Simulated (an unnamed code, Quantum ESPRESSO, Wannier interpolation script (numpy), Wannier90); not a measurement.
# 1T FeS2 monolayer in the unnamed code and in Quantum ESPRESSO with Wannier90, part 2 of 2

Aim: run one cell of 1T FeS2 monolayer through two programs and see how far the Hall conductivities agree.

unnamed code, and Quantum ESPRESSO with Wannier90; PBE, plane waves, spinors with spin–orbit coupling; Wannier interpolation.

So far. Step 7 (Berry-phase sums): On the meshes from coarse to fine the spin Hall component z:xy at 100 K reads 0.221, 0.219 and 0.221 (hbar/e) e²/h. The last step changes it by under 1 %, so at the Fermi energy the sum has settled for this model. Step 8 (Self-consistent run, Quantum ESPRESSO): The run ends ferromagnetic, in the typed pattern.

## 11. Wannier90

Wannier90 first disentangles the subspace, then fixes the gauge.

File w.win:

```
num_wann = 28
num_bands = 94
exclude_bands = 1-8
dis_win_max = 22.44
dis_froz_max = 2.76
dis_num_iter = 200
dis_conv_tol = 1e-7
dis_mix_ratio = 0.8
num_iter = 200
conv_tol = 1e-6
conv_window = 4
num_print_cycles = 50
guiding_centres = true
spinors = true
spn_formatted = true
write_u_matrices = true
begin projections
f=-0.000000,0.000000,0.500000:s;d
f=0.333333,0.666667,0.584532:s;p
f=0.666667,0.333333,0.415468:s;p
end projections
begin unit_cell_cart
ang
 3.19938390 -0.00000000 -0.00000000
 -1.59969195 2.77074773 0.00000000
 -0.00000000 -0.00000000 15.74000000
end unit_cell_cart
begin atoms_frac
Fe -0.00000000 0.00000000 0.50000000
S 0.33333333 0.66666667 0.58453167
S 0.66666667 0.33333333 0.41546833
end atoms_frac
mp_grid = 5 5 1
begin kpoints
 0.0000000000 0.0000000000 0.0000000000
 0.0000000000 0.2000000000 0.0000000000
 0.0000000000 0.4000000000 0.0000000000
 ... (the rest of the uniform mesh)
end kpoints
```

On the command line:

```sh
OMP_NUM_THREADS=1 mpirun -n 4 wannier90.x w > wannier90.out
```

This step gave:

```yaml
gauge_invariant_spread: 24.40 Å²
diagonal_spread: 0.02388 Å²
off_diagonal_spread: 4.520 Å²
total_spread: 28.95 Å²
```

Interpolated by postw90 (geninterp) along a path through the zone, the model misses the run's bands near the Fermi energy by 10 meV r.m.s. (53 meV at most).

## 12. Interpolation on dense meshes

The same sums are made on Wannier90's model.

A script takes Wannier90's subspace and gauge as they are, with no iterations of its own, and reads the exact spin matrices. Pairs of states closer than 0.02 eV are damped in the spin and orbital sums (the key broadening serves the optics alone). Meshes are rounded to multiples of the Wannier mesh, and the results are averaged over the point group, which imposes its zeros and equalities. The cell holds 15.7 Å along the normal, vacuum included. Logs give S/cm of that cell; tables and results give the sheet's conductance, and components with a current or field along the normal have no meaning. The axis is that of the majority spin, which the programs print as a positive magnetization.

File berry.in:

```
seed = w
model = wannier90
reduce_mesh = true
fermi_energy = -0.23740
temperature = 100
threads = 4
electrons = 20
moments = -0.000 -0.000 1.664  0.000 -0.000 0.032  0.000 -0.000 0.032
meshes = 60 60 1  125 125 1  190 190 1
outer_window = -15.41 22.44
frozen_window = -15.41 2.76
broadening = 0.1
plane = -0.5 -0.5 -0.0  1 0 0  0 1 0
plane_points = 61
node_window = 0.2
node_mesh = 14
```

On the command line:

```sh
python berry.py berry.in
```

Run time: 6 s. Hardware: 4 threads; peak memory 0.19 GiB.

The model follows the run's bands within 1.5 eV of the Fermi energy to 10 meV r.m.s. and 53 meV at worst, inside the 50 and 400 meV that were set as limits.

On the meshes from coarse to fine the Hall conductance at 100 K reads -0.416, -0.407 and -0.407 e²/h. The last step changes it by under 1 %, so at the Fermi energy the sum has settled for this model.

On the meshes from coarse to fine the spin Hall component z:xy at 100 K reads 0.211, 0.208 and 0.208 (hbar/e) e²/h. The last step changes it by under 1 %, so at the Fermi energy the sum has settled for this model.

## 13. The two chains compared

Potentials: norm-conserving in the unnamed code, norm-conserving in Quantum ESPRESSO (the same PseudoDojo files). Cutoffs 980 and 1047.6 eV, self-consistent meshes 8×8×1 and 8×8×1, smearing 0.05 and 0.05 eV.

```csv
quantity,unnamed code,Quantum ESPRESSO
"Hall conductivity, xy (e²/h)",-0.397,-0.407
"Nernst conductivity, xy (nA/K)",0.227,0.24
spin Hall conductivity ((hbar/e) e²/h),0.221,0.208
"miss along the path near the Fermi energy, r.m.s. (eV)",0.01696,0.0105
```

The runs together. Anomalous Hall conductivity against shift of the Fermi energy, zero at the neutral filling:

```csv
shift of the Fermi energy (eV),unnamed code (e²/h),Quantum ESPRESSO (e²/h)
-1.50,1.09,0.86
-1.40,0.926,0.898
-1.30,0.387,0.54
-1.20,0.341,0.379
-1.10,0.39,0.448
-1.00,0.15,0.13
-0.90,0.11,0.114
-0.80,0.018,-0.056
-0.65,-0.027,-0.017
-0.55,0.409,0.66
-0.45,0.834,0.631
-0.35,-0.029,-0.045
-0.25,-0.138,-0.142
-0.15,-0.168,-0.179
-0.05,-0.296,-0.302
0.00,-0.397,-0.407
0.05,-0.54,-0.556
0.15,-0.293,-0.21
0.25,0.223,0.235
0.35,-1.79,-1.97
0.45,-0.019,-0.089
0.55,0.032,0.041
0.65,0,0.002
0.80,0.002,0.023
0.90,0.296,0.058
1.00,-0.006,-0.001
1.10,-0.004,0.006
1.20,0.041,0.223
1.30,0.032,0.04
1.40,-0.109,-0.14
1.50,-0.412,-0.433
```

## 14. Size in conductance quanta

The log gives -100.1 S/cm for a cell 15.74 Å high. A sheet's conductance is that value times the height: -100.1 S/cm × 15.74×10⁻⁸ cm = -1.575×10⁻⁵ S. One quantum is e²/h = 3.874×10⁻⁵ S, so the sheet carries -0.407 e²/h, whatever the vacuum.

## 15. Results

```json
{
  "Hall conductivity, xy, the unnamed code": "-0.397 e²/h",
  "Hall conductivity, xy, Quantum ESPRESSO": "-0.407 e²/h",
  "spin Hall conductivity, the unnamed code": "0.221 (hbar/e) e²/h",
  "spin Hall conductivity, Quantum ESPRESSO": "0.208 (hbar/e) e²/h"
}
```

In words: The Hall conductivities, -0.397 and -0.407, differ by 2.5 % of the larger. The spin Hall conductivities, 0.221 and 0.208, differ by 5.9 % of the larger. A shift of the Fermi energy by ±0.1 eV moves the largest component of the unnamed-code model between -0.634 and -0.22 e²/h, so doping, disorder or another functional can change it much. Over the scan the two curves (xy) lie furthest apart at a shift of 1.45 eV (-1.88 against -1.00), which is 44 % of the larger curve's peak; it is a single point of the scan and may be an artefact of the mesh. Both models are summed by one script on like meshes, so this tests the states and the Wannier functions, not the sum. The spin operators differ too: projected for the unnamed code, exact for Quantum ESPRESSO. The self-consistent runs give net moments of 1.82 and 1.82 μB a cell. In the results only the spin Hall component with the spin along the moments is given; where spin–orbit splittings are small, it also hangs on the damping of close pairs (0.02 eV here). Only the intrinsic part is computed; wherever there are carriers, scattering adds side-jump and skew parts of either sign. The typed magnetic state was kept; it was not shown to be the lowest, and a real sample may order otherwise.

[Logs and program files are shortened in this print: banners, set-up blocks, solver, clock and traceback lines can be left out without a mark of their own.]

[Logs are printed without paths, hosts, clocks, repeated set-up lines and the standing remarks that a program may print on its own settings, such as how far it seeks lower states.]

[Hosts, paths, dates, database ids (printed as entryN), source tags and the programs' standing remarks are cut or masked in the printed files.]

[Where a cell is said to come from a database of computed structures, the database is the Materials Project.]

[Lattice constants of own cells that a recipe calls measured were typed without a cited source.]

[This study's Quantum ESPRESSO runs used version 7.5.]
